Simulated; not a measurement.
# Co(0001) / 4 layers hBN / Co(0001): current against voltage

How does Co(0001) / 4 layers hBN / Co(0001) conduct as the bias rises, and where does the voltage fall?

Calculated with an electronic-structure code; plane-wave DFT, PBE+D3(BJ), PAW files, collinear spin; relaxation of a short slab with its lowest layers held; PAW set soft_1, in the first sound run; inputs show where later runs differ.

### 1. Set-up

The cell holds 16 atoms: 8 Co, 4 N and 4 B. Cell: a = 2.505 Å, b = 2.505 Å, c = 41.458 Å, α = 90.0°, β = 90.0°, γ = 120.0°. It derives from BN and Co. Vacuum lies along c.

Coordinates:

```xyz
16
Lattice="2.5054 0.0000 0.0000 -1.2527 2.1697 0.0000 0.0000 0.0000 41.4579" Properties=species:S:1:pos:R:3
Co    0.0000    1.4465    6.0000
Co    0.0000    0.0000    8.0447
Co    0.0000    1.4465   10.0893
Co    0.0000    0.0000   12.1339
N     0.0000    0.0000   14.2340
B     0.0000    1.4465   14.2340
N     0.0000    1.4465   17.5639
B     0.0000    0.0000   17.5639
N     0.0000    0.0000   20.8940
B     0.0000    1.4465   20.8940
N     0.0000    1.4465   24.2239
B     0.0000    0.0000   24.2239
Co    0.0000    1.4465   26.3239
Co    1.2527    0.7232   28.3686
Co    0.0000    1.4465   30.4132
Co    1.2527    0.7232   32.4579
```

### 2. Relaxation of a short slab

The distances at the junction aren't known in advance. A short slab of four layers a side finds them cheaply; its lowest layers are held. D3(BJ) dispersion is added in case the barrier binds weakly; it also acts between the metal's atoms, where it tends to overbind.

input.yaml reads:

```yaml
crystal:
  lattice:
    - [2.5054, 0.0, 0.0]
    - [-1.2527, 2.1697400466, 0.0]
    - [0.0, 0.0, 41.4579]
  atoms:
    - { symbol: Co, position: [0.3333333333, 0.6666666667, 0.1447251308], spin: 2.0 }
    - { symbol: Co, position: [0.0, 0.0, 0.1940438372], spin: 2.0 }
    - { symbol: Co, position: [0.3333333333, 0.6666666667, 0.2433625437], spin: 2.0 }
    - { symbol: Co, position: [0.0, 0.0, 0.2926812501], spin: 2.0 }
    - { symbol: "N", position: [0.0, 0.0, 0.3433350459] }
    - { symbol: B, position: [0.3333333333, 0.6666666667, 0.3433350459] }
    - { symbol: "N", position: [0.3333333333, 0.6666666667, 0.4236574935] }
    - { symbol: B, position: [0.0, 0.0, 0.4236574935] }
    - { symbol: "N", position: [0.0, 0.0, 0.5039799411] }
    - { symbol: B, position: [0.3333333333, 0.6666666667, 0.5039799411] }
    - { symbol: "N", position: [0.3333333333, 0.6666666667, 0.5843023887] }
    - { symbol: B, position: [0.0, 0.0, 0.5843023887] }
    - { symbol: Co, position: [0.3333333333, 0.6666666667, 0.6349561845], spin: 2.0 }
    - { symbol: Co, position: [0.6666666667, 0.3333333333, 0.6842748909], spin: 2.0 }
    - { symbol: Co, position: [0.3333333333, 0.6666666667, 0.7335935974], spin: 2.0 }
    - { symbol: Co, position: [0.6666666667, 0.3333333333, 0.7829123038], spin: 2.0 }
magnetization:
  spin_polarized: true
kpoints:
  mp_grid: { grid: [12, 12, 1] }
hamiltonian:
  xc: pbe
  dispersion: d3bj
  pseudopotentials: { kind: paw, paw: { folder: soft_1 } }
scf:
  occupations: { method: fermi_dirac, width: 0.1 }
relax:
  f_tol: 0.03
  max_steps: 80
  constraints: [{ sites: [0, 1] }]
output:
  write_potential: true
  write_density: true
  volumetric_format: npy
```

Launch:

```sh
$ dft run input.yaml --threads 4 --pin off --max-ram 15360MiB --backend cpu --events-out ev --progress --plain --runs-dir out
```

Numbers of over 12 decimals in the logs are rounded to 6 here.

Output:

```text
Engine: dft, aarch64-unknown-linux-gnu
Pseudopotentials: kind: paw
Pseudopotential: Co, paw, valence charge 17, recommended cutoff 420 eV (normal), soft_1/Co.paw
Pseudopotential: N, paw, valence charge 5, recommended cutoff 420 eV (normal), soft_1/N.paw
Pseudopotential: B, paw, valence charge 3, recommended cutoff 420 eV (normal), soft_1/B.paw
Functional definition: PBE
  parameter kappa = 0.804
  parameter beta = 0.066725
  exchange = pbe_x(kappa = kappa, mu = beta*pi^2/3)
  correlation = pbe_c(beta = beta)
Crystal: 16 atoms, lattice volume = 225.368 Å³
Basis set: ecut = 420 eV, 4381 PW (Γ), exchange–correlation on 36×36×576 points (8 copies of the dense FFT grid, shifted against one another)
Bands: 111, of which v1, the nominal top of the filled ones, is band 84 counted from 1 (83 counted from 0)
Symmetry: 6 space group operations
Space group: P3m1 (ITA 156), of the structure as read, at distance tolerance 6.1e-5 Å
Magnetic group: BNS 156.49 (UNI 1279), of the structure as read, at distance tolerance 6.1e-5 Å
k-points: 19 of 144 (time reversal used)
Non-local potential: Co, projectors of the file, l = 0: 3, l = 1: 2, l = 2: 3, l = 3: 1
Non-local potential: N, projectors of the file, l = 0: 2, l = 1: 2, l = 2: 1
Non-local potential: B, projectors of the file, l = 0: 2, l = 1: 2, l = 2: 1
PAW form: soft (Blöchl's): semilocal exchange-correlation on the pseudo side does not see the compensation charge
PAW one-centre angular grid: Co, 590 points (default); XC on 64 Gauss nodes
PAW one-centre angular grid: N, 110 points (default); XC on 64 Gauss nodes
PAW one-centre angular grid: B, 110 points (default); XC on 64 Gauss nodes
Starting moments: Σ|m| = 16 μB on 8 of 16 sites
Initial wavefunctions: pseudopotential atomic-orbital guess
Functional: x = pbe(κ = 0.804, μ = 0.219515), c = pbe(β = 0.066725)
SCF iter   1: F=—  HF=-43182.498251 eV  |F-HF|=—  |Δ(HF+E_count)|=         —  Δρ=5.79e-2 (↑4.73e-2 ↓5.79e-2)  dr2=2.62e1  dr2_m=4.84e-1  M=14.626 μB ∫|m|=15.354 μB  β_m=0.30  ethr=3.10e-3  ⟨swp⟩=7.1  Hψ=17387  notcnv=0  defer=168
Mixer restart at iter 1: flushing history
preconditioner: auto → LDOS  [metal: Δε(μ)=0.041 eV  Ē_g=9.834 eV  σ=0.100 eV  W_gap=0.10  n_scr=34 (ndim 8)  ℏωp=25.2 eV  f_vac=0.283  D(μ)=7.82/eV (n_scr^D=32)]
spin=Collinear: LDOS preconditioning applied to the charge; magnetization (m = ρ↑ − ρ↓) channel mixes plain (no charge-response kernel on spin).
SCF iter   2: F=—  HF=-43176.134651 eV  |F-HF|=—  |Δ(HF+E_count)|=    6.36e0  Δρ=2.82e-2 (↑2.82e-2 ↓2.32e-2)  dr2=4.48e0  dr2_m=2.76e-1  M=14.421 μB ∫|m|=15.345 μB  β_m=0.37  ethr=3.10e-3  ⟨swp⟩=3.0  Hψ=7799  notcnv=0  defer=377
SCF iter   3: F=—  HF=-43178.143303 eV  |F-HF|=—  |Δ(HF+E_count)|=    2.01e0  Δρ=1.20e-2 (↑1.20e-2 ↓1.13e-2)  dr2=6.81e-1  dr2_m=6.95e-2  M=14.138 μB ∫|m|=15.277 μB  β_m=0.45  ethr=2.66e-3  ⟨swp⟩=2.2  Hψ=6979  notcnv=0  defer=374
SCF iter   4: F=—  HF=-43179.515566 eV  |F-HF|=—  |Δ(HF+E_count)|=    1.37e0  Δρ=8.24e-3 (↑7.96e-3 ↓8.24e-3)  dr2=3.32e-1  dr2_m=1.62e-2  M=13.811 μB ∫|m|=15.156 μB  β_m=0.49  ethr=4.05e-4  ⟨swp⟩=2.2  Hψ=7266  notcnv=0  defer=369
SCF iter   5: F=—  HF=-43179.973958 eV  |F-HF|=—  |Δ(HF+E_count)|=   4.58e-1  Δρ=4.99e-3 (↑1.91e-3 ↓4.99e-3)  dr2=7.47e-2  dr2_m=1.62e-2  M=13.583 μB ∫|m|=15.045 μB  β_m=0.75  ethr=1.98e-4  ⟨swp⟩=2.1  Hψ=6410  notcnv=0  defer=366
SCF iter   6: F=—  HF=-43180.088603 eV  |F-HF|=—  |Δ(HF+E_count)|=         —  Δρ=3.80e-3 (↑2.73e-3 ↓3.80e-3)  dr2=2.40e-2  dr2_m=1.80e-2  M=13.269 μB ∫|m|=14.791 μB  β_m=0.75  ethr=4.45e-5  ⟨swp⟩=2.1  Hψ=6904  notcnv=0  defer=367
SCF iter   7: F=—  HF=-43180.088418 eV  |F-HF|=—  |Δ(HF+E_count)|=   1.85e-4  Δρ=1.41e-3 (↑1.22e-3 ↓1.41e-3)  dr2=1.12e-2  dr2_m=1.53e-3  M=13.232 μB ∫|m|=14.754 μB  β_m=0.79  ethr=1.43e-5  ⟨swp⟩=2.0  Hψ=7511  notcnv=0  defer=367
SCF iter   8: F=—  HF=-43180.090073 eV  |F-HF|=—  |Δ(HF+E_count)|=   1.66e-3  Δρ=1.56e-3 (↑1.56e-3 ↓1.15e-3)  dr2=2.07e-2  dr2_m=2.54e-4  M=13.231 μB ∫|m|=14.749 μB  β_m=0.79  ethr=6.69e-6  ⟨swp⟩=2.3  Hψ=8072  notcnv=0  defer=367
SCF iter   9: F=—  HF=-43180.086725 eV  |F-HF|=—  |Δ(HF+E_count)|=   3.35e-3  Δρ=3.27e-4 (↑3.27e-4 ↓2.93e-4)  dr2=1.31e-3  dr2_m=1.51e-5  M=13.225 μB ∫|m|=14.743 μB  β_m=0.61  ethr=6.69e-6  ⟨swp⟩=3.1  Hψ=8525  notcnv=0  defer=366
SCF iter  10: F=—  HF=-43180.086555 eV  |F-HF|=—  |Δ(HF+E_count)|=   1.70e-4  Δρ=8.33e-5 (↑7.41e-5 ↓8.33e-5)  dr2=2.81e-5  dr2_m=6.42e-6  M=13.222 μB ∫|m|=14.739 μB  β_m=0.60  ethr=7.80e-7  ⟨swp⟩=2.1  Hψ=5766  notcnv=0  defer=366
SCF iter  11: F=—  HF=-43180.086561 eV  |F-HF|=—  |Δ(HF+E_count)|=   6.50e-6  Δρ=3.10e-5 (↑2.31e-5 ↓3.10e-5)  dr2=6.95e-6  dr2_m=1.06e-6  M=13.220 μB ∫|m|=14.737 μB  β_m=0.69  ethr=1.67e-8  ⟨swp⟩=2.5  Hψ=7499  notcnv=0  defer=366
SCF iter  12: F=—  HF=-43180.086562 eV  |F-HF|=—  |Δ(HF+E_count)|=   8.98e-7  Δρ=2.29e-5 (↑1.09e-5 ↓2.29e-5)  dr2=2.34e-5  dr2_m=2.32e-7  M=13.220 μB ∫|m|=14.737 μB  β_m=0.76  ethr=4.14e-9  ⟨swp⟩=2.0  Hψ=5615  notcnv=0  defer=366
SCF iter  13: F=-43180.086560 eV  HF=-43180.086562 eV  |F-HF|=2.77e-6  |Δ(HF+E_count)|=   3.53e-7  Δρ=1.41e-5 (↑7.48e-6 ↓1.41e-5)  dr2=2.86e-6  dr2_m=5.44e-8  M=13.220 μB ∫|m|=14.736 μB  ethr=4.14e-9  ⟨swp⟩=9.9  Hψ=32010  notcnv=0
SCF 1 converged in 13 iterations: F = -43180.086560 eV  dr2 = 2.86e-6
  greatest PAW one-centre occupation: 1.001 electrons in one spin orbital (limit 2), on the Co atom at site 12 (counted from 0), in its partial waves of l = 1
relax step   1: F+E_penalty+E_count = -43180.08655955 eV  Δ(F+E_penalty+E_count) = +0.000e0 eV  max|allowed force component| = 1.327e0 eV/Å  Δτ_max = 0.0000 Å  (13 SCF iters, dr2 threshold 2.25e-5 eV, accepted)
Initial density: handed on by an earlier stage of this run
Starting moments: Σ|m| = 16 μB on 8 of 16 sites; this step starts from the density that it was given
Initial wavefunctions: those handed on with the density
iter 1 solved again at ethr=1.12e-3 eV; its pass at ethr=3.10e-3 eV (dr2=1.88e0 eV) is discarded
SCF iter   1: F=—  HF=-43180.582507 eV  |F-HF|=—  |Δ(HF+E_count)|=         —  Δρ=1.15e-2 (↑1.15e-2 ↓1.10e-2)  dr2=1.87e0  dr2_m=3.23e-2  M=13.159 μB ∫|m|=14.640 μB  β_m=0.30  ethr=1.12e-3  ⟨swp⟩=1.0  Hψ=17453  notcnv=0  defer=339
preconditioner: auto → LDOS  [metal: Δε(μ)=0.007 eV  Ē_g=9.448 eV  σ=0.100 eV  W_gap=0.02  n_scr=34 (ndim 8)  ℏωp=25.2 eV  f_vac=0.331  D(μ)=7.99/eV (n_scr^D=32)]
spin=Collinear: LDOS preconditioning applied to the charge; magnetization (m = ρ↑ − ρ↓) channel mixes plain (no charge-response kernel on spin).
[...]
relax step   7: F+E_penalty+E_count = -43180.39794778 eV  Δ(F+E_penalty+E_count) = -2.959e-3 eV  max|allowed force component| = 5.503e-2 eV/Å  Δτ_max = 0.1944 Å  (13 SCF iters, accepted)
[...]
relax step   8: F+E_penalty+E_count = -43180.39837145 eV  Δ(F+E_penalty+E_count) = -4.237e-4 eV  max|allowed force component| = 1.842e-2 eV/Å  Δτ_max = 0.0594 Å  (9 SCF iters, dr2 threshold 2.62e-6 eV, accepted)
iter 1 solved again at ethr=5.35e-11 eV; its pass at ethr=3.10e-3 eV (dr2=8.98e-8 eV) is discarded
SCF iter   1: F=—  HF=-43180.398372 eV  |F-HF|=—  |Δ(HF+E_count)|=         —  Δρ=2.92e-6 (↑2.65e-6 ↓2.92e-6)  dr2=8.93e-8  dr2_m=4.61e-9  M=13.000 μB ∫|m|=14.448 μB  β_m=0.65  ethr=5.35e-11  ⟨swp⟩=1.1  Hψ=10044  notcnv=0  defer=334
preconditioner: auto → LDOS  [metal: Δε(μ)=0.025 eV  Ē_g=9.508 eV  σ=0.100 eV  W_gap=0.06  n_scr=26 (ndim 8)  ℏωp=25.2 eV  f_vac=0.329  D(μ)=7.52/eV (n_scr^D=32)]
spin=Collinear: LDOS preconditioning applied to the charge; magnetization (m = ρ↑ − ρ↓) channel mixes plain (no charge-response kernel on spin).
SCF iter   2: F=—  HF=-43180.398372 eV  |F-HF|=—  |Δ(HF+E_count)|=   1.34e-8  Δρ=5.57e-6 (↑3.66e-6 ↓5.57e-6)  dr2=2.13e-7  dr2_m=3.73e-9  M=13.000 μB ∫|m|=14.448 μB  β_m=0.30  ethr=5.32e-11  ⟨swp⟩=2.0  Hψ=7412  notcnv=0  defer=334
SCF iter   3: F=—  HF=-43180.398372 eV  |F-HF|=—  |Δ(HF+E_count)|=   9.71e-9  Δρ=3.18e-6 (↑1.02e-6 ↓3.18e-6)  dr2=1.10e-7  dr2_m=3.70e-9  M=13.000 μB ∫|m|=14.448 μB  β_m=0.63  ethr=5.32e-11  ⟨swp⟩=2.0  Hψ=5877  notcnv=0  defer=334
SCF iter   4: F=-43180.398372 eV  HF=-43180.398372 eV  |F-HF|=7.97e-9  |Δ(HF+E_count)|=   7.36e-9  Δρ=1.20e-6 (↑5.21e-7 ↓1.20e-6)  dr2=8.22e-9  dr2_m=3.88e-10  M=13.000 μB ∫|m|=14.448 μB  ethr=5.32e-11  ⟨swp⟩=8.2  Hψ=26074  notcnv=0
SCF 9 converged in 4 iterations: F = -43180.398372 eV  dr2 = 8.22e-9
relax step   9: F+E_penalty+E_count = -43180.39837184 eV  Δ(F+E_penalty+E_count) = -3.936e-7 eV  max|allowed force component| = 1.833e-2 eV/Å  Δτ_max = 0.0000 Å  (4 SCF iters, accepted)
NSCF: frozen V_eff on 19 k-points
the band table was solved once a step of the walk had ended and its energy, with any forces and stress, was formed, with the checks that follow a solve (21706 applications of the Hamiltonian). They found nothing against the state; the energy, forces and stress were not computed again (output.eigenvalues in the input reference)
WARN: The output density's exchange-correlation potential varies sharply where the density is thin. Do not read a vacuum level from v_tot or v_xc, or from such a field of the output density. On a cell that repeats whose density bears no net charge and no dipole along the vacuum's axis use v_es (v_loc + v_h of the components); under efield.dipole_correction with no amplitude use v_es + v_field, which holds any externa [...]
an SCF from antiferromagnetic starting moments (-2.00, -2.00, -2.00, -2.00, 0.00, 0.00, 0.00, 0.00, 0.00, 0.00, 0.00, 0.00, 2.00, 2.00, 2.00, 2.00 Bohr magnetons, atom by atom) was not made, so that it is not known whether that order lies lower: the deck asks for what bars it, or types moments that do (magnetization.spin_polarized, in the input reference, names some of the keys), or the run goes by scf.lower_state_search: light, the default, which as a rule tries one only behind a close that has lost an order of both signs, or on which an open d or half-filled 4f shell of a PAW file has lost a moment that was set nearer to Hund's than to what is left; [rest of the remark cut]
SCF converged after 4 iterations
Magnetization: 12.9999 μB (90.5000 up, 77.5000 down)
Absolute magnetization: 14.4633 μB (∫|ρ↑−ρ↓|, with the PAW one-centre terms)
Spin contamination: 0.2859 ħ² per cell (⟨S²⟩ above its minimum at these occupations)
Per-site moments (μB) at R_I (Å): [(1.806025, 1.033141), (1.735235, 1.018585), (1.687360, 0.993035), (1.579774, 0.872312), (0.00611666, 0.598805), (-0.00983706, 0.598805), (0.000429329, 0.596679), (-5.772844222307469e-5, 0.596679), (0.000434219, 0.596679), (-3.0945839593801956e-5, 0.596679), (0.00873879, 0.598760), (-0.00926615, 0.598760), (1.590400, 0.872104), (1.685392, 0.993059), (1.720478, 0.997720), (1.775961, 0.997720)]
Free energy (F): -43180.398372 eV
Harris-Foulkes:  -43180.398372 eV  (|F-HF|=7.97e-9)
Internal energy: -43180.146647 eV  (E = F + TS)
E sigma→0 (E₀):  -43180.272509 eV
Entropy (-TS):   -0.251725 eV (-15.733 meV/atom)
Fermi energy:    8.042709 eV
--- Per-component energies (eV) ---
  E_band       = -3454.339591
  E_kinetic    = 3063.583282
  E_local      = -269300.066432  (includes V_loc(G=0)·N_el)
  E_nonlocal   = 3652.553225
  E_hartree    = 132533.763989
  E_xc         = -1105.098481
  E_vxc        = -1402.636528  (∫ρ·V_xc dr)
  E_paw        = -13404.250330  (= ΣΔE_a)
  E_vpaw       = -4535.313894  (= ΣTr[D̂ρ^β])
  E_aug_tail   = 0.003367  (compensation charges beyond the density's cutoff)
  E_ewald      = 101383.470879
  E_disp       = -4.106145  (pairwise vdW)
  E_smearing   = -0.251725  (= −TS)
  E_closure    = 0.000000  (closes the sum)
  Σ components = -43180.398372   (vs F -43180.398372, Δ=0.00e0)
--- Forces (eV/Å), atoms counted from 1 ---
  atom   1  Co     0.00000000     0.00000000     0.57210574
  atom   2  Co    -0.00000000     0.00000000    -0.56834354
  atom   3  Co    -0.00000000    -0.00000000    -0.00301592
  atom   4  Co     0.00000000     0.00000000     0.00904599
  atom   5  N      0.00000000    -0.00000000    -0.00295263
  atom   6  B      0.00000000     0.00000000    -0.00767661
  atom   7  N      0.00000000     0.00000000    -0.00043921
  atom   8  B      0.00000000    -0.00000000     0.00043508
  atom   9  N      0.00000000    -0.00000000    -0.00174674
  atom  10  B      0.00000000     0.00000000    -0.00050371
  atom  11  N      0.00000000     0.00000000    -0.00099117
  atom  12  B      0.00000000    -0.00000000     0.00581157
  atom  13  Co     0.00000000    -0.00000000     0.00212538
  atom  14  Co    -0.00000000    -0.00000000    -0.01832769
  atom  15  Co     0.00000000     0.00000000     0.01588637
  atom  16  Co     0.00000000     0.00000000    -0.00142632
  max |Σ_I F_I| component: 1.34e-5 eV/Å
--- Band table (eV; the first three rows and the last of 38) ---
  k-point 0 ↑: bands = [... 80 lower, 6.2081, 6.2081, 6.6281, 6.6281, 6.6344, 6.6344, 6.9700, 6.9700, ... 23 higher]
  k-point 1 ↑: bands = [... 80 lower, 6.1726, 6.1784, 6.4843, 6.5522, 6.6040, 6.6123, 6.7696, 6.7944, ... 23 higher]
  k-point 2 ↑: bands = [... 80 lower, 6.2003, 6.2230, 6.2531, 6.3236, 6.5660, 6.5832, 6.8453, 6.8607, ... 23 higher]
  k-point 18 ↓: bands = [... 80 lower, 8.7844, 8.8901, 8.9975, 9.0112, 9.0224, 9.0424, 9.1706, 9.1908, ... 23 higher]
--- Relaxed structure (9 steps of the walk, 9 accepted, 0 SCFs on fresh bases) ---
  F+E_penalty+E_count = -43180.39837184 eV   max|allowed force component| = 1.833e-2 eV/Å
  atoms:
    - { symbol: Co, position: [0.333333, 0.666667, 0.1447251308] }
    - { symbol: Co, position: [-9.25185853800444e-18, -2.0816681711721682e-17, 0.1940438372] }
    - { symbol: Co, position: [0.333333, 0.666667, 0.242316] }
    - { symbol: Co, position: [-1.902431732821907e-17, -2.3608812794640098e-17, 0.288733] }
    - { symbol: N, position: [-1.8146962243126824e-17, -2.3358139913185116e-17, 0.339741] }
    - { symbol: B, position: [0.333333, 0.666667, 0.336792] }
    - { symbol: N, position: [0.333333, 0.666667, 0.415704] }
    - { symbol: B, position: [-2.896023459619236e-17, -2.6447646299776087e-17, 0.415694] }
    - { symbol: N, position: [-3.1353455077638643e-17, -2.713142358018786e-17, 0.495050] }
    - { symbol: B, position: [0.333333, 0.666667, 0.495061] }
    - { symbol: N, position: [0.333333, 0.666667, 0.570878] }
    - { symbol: B, position: [-3.525652431588941e-17, -2.824658621968907e-17, 0.573795] }
    - { symbol: Co, position: [0.333333, 0.666667, 0.621874] }
    - { symbol: Co, position: [0.666667, 0.333333, 0.668292] }
    - { symbol: Co, position: [0.333333, 0.666667, 0.716790] }
    - { symbol: Co, position: [0.666667, 0.333333, 0.763549] }
```

It took 4.7 min on 4 threads of Arm Neoverse V2, shared host; peak memory 1.4 GiB.

Step by step:

```
step  energy less that of the first step (eV)  largest force component (eV/Å)
   1                                   0.0000                          1.3268
   2                                  -0.2322                          0.5085
   3                                  -0.2897                          0.2244
   4                                  -0.3008                          0.0311
   5                                  -0.3031                          0.0118
   6                                  -0.3084                          0.0591
   7                                  -0.3114                          0.0550
   8                                  -0.3118                          0.0184
   9                                  -0.3118                          0.0183
```

Forces are held to the 6 operations that the run works with; a distortion that breaks them can't arise in this run.

The atoms that moved most (Å):

```
atom     dx     dy      dz  length
Co16  0.000  0.000  -0.803   0.803
Co15  0.000  0.000  -0.697   0.697
Co14  0.000  0.000  -0.663   0.663
 N11  0.000  0.000  -0.557   0.557
Co13  0.000  0.000  -0.542   0.542
 B12  0.000  0.000  -0.436   0.436
  N9  0.000  0.000  -0.370   0.370
 B10  0.000  0.000  -0.370   0.370
```

Numbers from this step:

| Quantity | Value |
| --- | --- |
| free energy | -43180.3984 eV |
| energy at zero smearing | -43180.2725 eV |
| Fermi energy | 8.043 eV |
| magnetization | 13.00 μB |
| absolute magnetization | 14.46 μB |

The largest force component on a free atom ends at 0.018 eV/Å, under the tolerance of 0.03, after 9 steps.

[end of part 1 of 3]

[Logs are printed without paths, hosts, clocks, repeated set-up lines and the standing remarks that a program may print on its own settings, such as how far it seeks lower states.]

[Hosts, paths, dates, database ids (printed as entryN), source tags and the programs' standing remarks are cut or masked in the printed files.]
